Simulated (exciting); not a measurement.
**F K-edge absorption of ScF3, all-electron BSE**

How far do the exchange and direct terms reshape the F K edge of ScF3?

Method: X-ray absorption, core-level Bethe-Salpeter equation, exchange and statically screened direct term, Tamm-Dancoff, all-electron LAPW+lo LDA, in exciting sodium.

## (1) Starting point

The structure is cubic, space group Pm-3m (No. 221). Conventional cell: a = 4.012 Å, b = 4.012 Å, c = 4.012 Å, α = 90.00°, β = 90.00°, γ = 90.00°. Nearest to Sc lie 6 F at 2.01 Å. Nearest to F lie 2 Sc at 2.01 Å. Farther neighbours and most contacts between anions are not listed.

As a file:

```
Sc F
1.0
     4.01245    0.00000    0.00000
     0.00000    4.01245    0.00000
     0.00000    0.00000    4.01245
Sc F
1 3
Direct
  0.00000 0.00000 0.00000
  0.00000 0.00000 0.50000
  0.00000 0.50000 0.00000
  0.50000 0.00000 0.00000
```

Differences between curves are given as r.m.s. difference over r.m.s. height.

## (2) The self-consistent potential

The species files are the program's own, with muffin-tin radii set in the input.

input.xml reads:

```
<input>
  <title>ScF3</title>
  <structure speciespath="." autormt="false" epslat="1.0e-5">
    <crystal>
      <basevect>7.5824315874 0.0000000000 0.0000000000</basevect>
      <basevect>0.0000000000 7.5824315874 0.0000000000</basevect>
      <basevect>0.0000000000 0.0000000000 7.5824315874</basevect>
    </crystal>
    <species speciesfile="Sc.xml" rmt="2.132">
      <atom coord="0.0000000000 0.0000000000 0.0000000000"/>
    </species>
    <species speciesfile="F.xml" rmt="1.546">
      <atom coord="0.0000000000 0.0000000000 0.5000000000"/>
      <atom coord="0.0000000000 0.5000000000 0.0000000000"/>
      <atom coord="0.5000000000 0.0000000000 0.0000000000"/>
    </species>
  </structure>
  <groundstate do="fromscratch" xctype="LDA_PW" ngridk="4 4 4" rgkmax="7" gmaxvr="14" nempty="8" swidth="0.001" maxscl="100" epsengy="1e-5"/>
</input>
```

Started as:

```console
OMP_NUM_THREADS=1 mpirun -n 2 exciting
```

The program printed:

```text
EXCITING SODIUM started
********************************************************************************
* Ground-state run starting from atomic densities                              *
********************************************************************************
+ Starting initialization                                                      +
 Lattice vectors (cartesian) :
      7.5824315874      0.0000000000      0.0000000000
      0.0000000000      7.5824315874      0.0000000000
      0.0000000000      0.0000000000      7.5824315874
 Reciprocal lattice vectors (cartesian) :
      0.8286504447      0.0000000000      0.0000000000
      0.0000000000      0.8286504447      0.0000000000
      0.0000000000      0.0000000000      0.8286504447
 Unit cell volume                           :     435.9387772422
 Brillouin zone volume                      :       0.5690024067
 Species :    1 (Sc)
     parameters loaded from                 :    Sc.xml
     name                                   :    scandium
     nuclear charge                         :     -21.00000000
     electronic charge                      :      21.00000000
     atomic mass                            :   81949.61067000
     muffin-tin radius                      :       2.13200000
     # of radial points in muffin-tin       :     350
     atomic positions (lattice) :
       1 :   0.00000000  0.00000000  0.00000000
 Species :    2 (F)
     parameters loaded from                 :    F.xml
     name                                   :    fluorine
     nuclear charge                         :      -9.00000000
     electronic charge                      :       9.00000000
     atomic mass                            :   34631.97043000
     muffin-tin radius                      :       1.54600000
     # of radial points in muffin-tin       :     250
     atomic positions (lattice) :
       1 :   0.00000000  0.00000000  0.50000000
       2 :   0.00000000  0.50000000  0.00000000
       3 :   0.50000000  0.00000000  0.00000000
 Total number of atoms per unit cell        :       4
 Spin treatment                             :    spin-unpolarised
 Number of Bravais lattice symmetries       :      48
 Number of crystal symmetries               :      48
 k-point grid                               :       4    4    4
 Total number of k-points                   :      10
 k-point set is reduced with crystal symmetries
 R^MT_min * |G+k|_max (rgkmax)              :       7.00000000
 Species with R^MT_min                      :       2 (F)
 Maximum |G+k| for APW functions            :       4.52781371
 Maximum |G| for potential and density      :      14.00000000
 G-vector grid sizes                        :      36    36    36
 Total number of G-vectors                  :   20197
 Maximum angular momentum used for
     APW functions                          :       8
     computing H and O matrix elements      :       8
     potential and density                  :       8
     inner part of muffin-tin               :       2
 Total nuclear charge                       :     -48.00000000
 Total electronic charge                    :      48.00000000
 Total core charge                          :      16.00000000
 Total valence charge                       :      32.00000000
 Number of empty states                     :       8
 Total number of valence states             :      25
 Maximum Hamiltonian size                   :     720
 Maximum number of plane-waves              :     692
 Total number of local-orbitals             :      28
 Exchange-correlation type                  :       3
     Perdew-Wang, Phys. Rev. B 45, 13244 (1992)
 Smearing scheme                            :    Gaussian
 Smearing width                             :       0.00100000
 Using multisecant Broyden potential mixing
+ Ending initialization                                                        +
********************************************************************************
* Groundstate module started                                                   *
********************************************************************************
 Output level for this task is set to normal
+ Self-consistent loop started                                                 +
 Density and potential initialised from atomic data
+ SCF iteration number :    1                                                  +
 Total energy                               :     -1065.37610217
 _______________________________________________________________
 Fermi energy                               :        -0.02747705
 Kinetic energy                             :      1065.20721878
 Coulomb energy                             :     -2063.12632290
 Exchange energy                            :       -63.77214588
 Correlation energy                         :        -3.68485218
 DOS at Fermi energy (states/Ha/cell)       :         0.00000000
 Electron charges :
     core                                   :        16.00000000
     core leakage                           :         0.00000011
     valence                                :        32.00000000
     interstitial                           :         4.45913462
     charge in muffin-tin spheres :
                  atom     1    Sc          :        18.35613273
                  atom     2     F          :         8.39491089
                  atom     3     F          :         8.39491089
                  atom     4     F          :         8.39491089
     total charge in muffin-tins            :        43.54086538
     total charge                           :        48.00000000
 Estimated fundamental gap                  :         0.34478215
        valence-band maximum at   10      0.5000  0.5000  0.5000
     conduction-band minimum at    1      0.0000  0.0000  0.0000
[... further iterations ...]
| Convergence targets achieved. Performing final SCF iteration                 +
 Total energy                               :     -1060.91790235
 _______________________________________________________________
 Fermi energy                               :         0.00985105
 Kinetic energy                             :      1065.97348435
 Coulomb energy                             :     -2060.02437856
 Exchange energy                            :       -63.20479073
 Correlation energy                         :        -3.66221740
 DOS at Fermi energy (states/Ha/cell)       :         0.00000000
 Electron charges :
     core                                   :        16.00000000
     core leakage                           :         0.00000011
     valence                                :        32.00000000
     interstitial                           :         5.02041532
     charge in muffin-tin spheres :
                  atom     1    Sc          :        18.65759144
                  atom     2     F          :         8.10733108
                  atom     3     F          :         8.10733108
                  atom     4     F          :         8.10733108
     total charge in muffin-tins            :        42.97958468
     total charge                           :        48.00000000
 Estimated fundamental gap                  :         0.22818202
        valence-band maximum at   10      0.5000  0.5000  0.5000
     conduction-band minimum at    1      0.0000  0.0000  0.0000
+ Self-consistent loop stopped                                                 +
 STATE.OUT is written
********************************************************************************
* Groundstate module stopped                                                   *
********************************************************************************
 Total time spent (seconds)                 :        56.57
- CAUTION! Warnings have been written in file WARNING.OUT !                    -
| EXCITING SODIUM stopped                                                      =
```

Elapsed: 58 s, on 2 MPI ranks of Arm Neoverse V1, shared host.

The warnings file holds hints only, no warning.

The mesh shows a gap of 6.21 eV. Core levels (Dirac, from the valence top):

```
atom  level  energy (eV)
  Sc  1s1/2      -4375.1
  Sc  2s1/2       -463.9
  Sc  2p1/2       -382.0
  Sc  2p3/2       -377.4
   F  1s1/2       -646.9
```

## (3) A richer basis for the empty states

Each species file gets more local orbitals, built from u and its energy derivative at 0.15 Ha and u at 0.9 Ha.

input.xml is that of step 2.

SPECIES.xml, added lines reads:

```
<lo l="L">  <!-- L = 0, 1, 2 -->
  <wf matchingOrder="0" trialEnergy="0.1500" searchE="false"/>
  <wf matchingOrder="1" trialEnergy="0.1500" searchE="false"/>
  <wf matchingOrder="0" trialEnergy="0.9000" searchE="false"/>
</lo>
```

Started as:

```console
OMP_NUM_THREADS=1 mpirun -n 2 exciting
```

The program printed:

```text
EXCITING SODIUM started
********************************************************************************
* Ground-state run starting from atomic densities                              *
********************************************************************************
+ Starting initialization                                                      +
[... lattice and species ...]
 Spin treatment                             :    spin-unpolarised
 Number of Bravais lattice symmetries       :      48
[...]
+ Self-consistent loop stopped                                                 +
 STATE.OUT is written
********************************************************************************
* Groundstate module stopped                                                   *
********************************************************************************
 Total time spent (seconds)                 :        57.26
- CAUTION! Warnings have been written in file WARNING.OUT !                    -
| EXCITING SODIUM stopped                                                      =
[key lines of the parts left out:]
Total energy                               :     -1060.92301321
Fermi energy                               :         0.01099937
```

Wall time 58 s (2 MPI ranks).

Against the first ground state the total energy moves by -35 meV an atom and the gap by 0.00 eV.

(Part 1 of 3 ends here.)

[Banner, clock and machine lines of the logs are left out without a mark of their own.]

[Logs are printed without paths, hosts, clocks, repeated set-up lines and the standing remarks that a program may print on its own settings, such as how far it seeks lower states.]

[Hosts, paths, dates, database ids (printed as entryN), source tags and the programs' standing remarks are cut or masked in the printed files.]
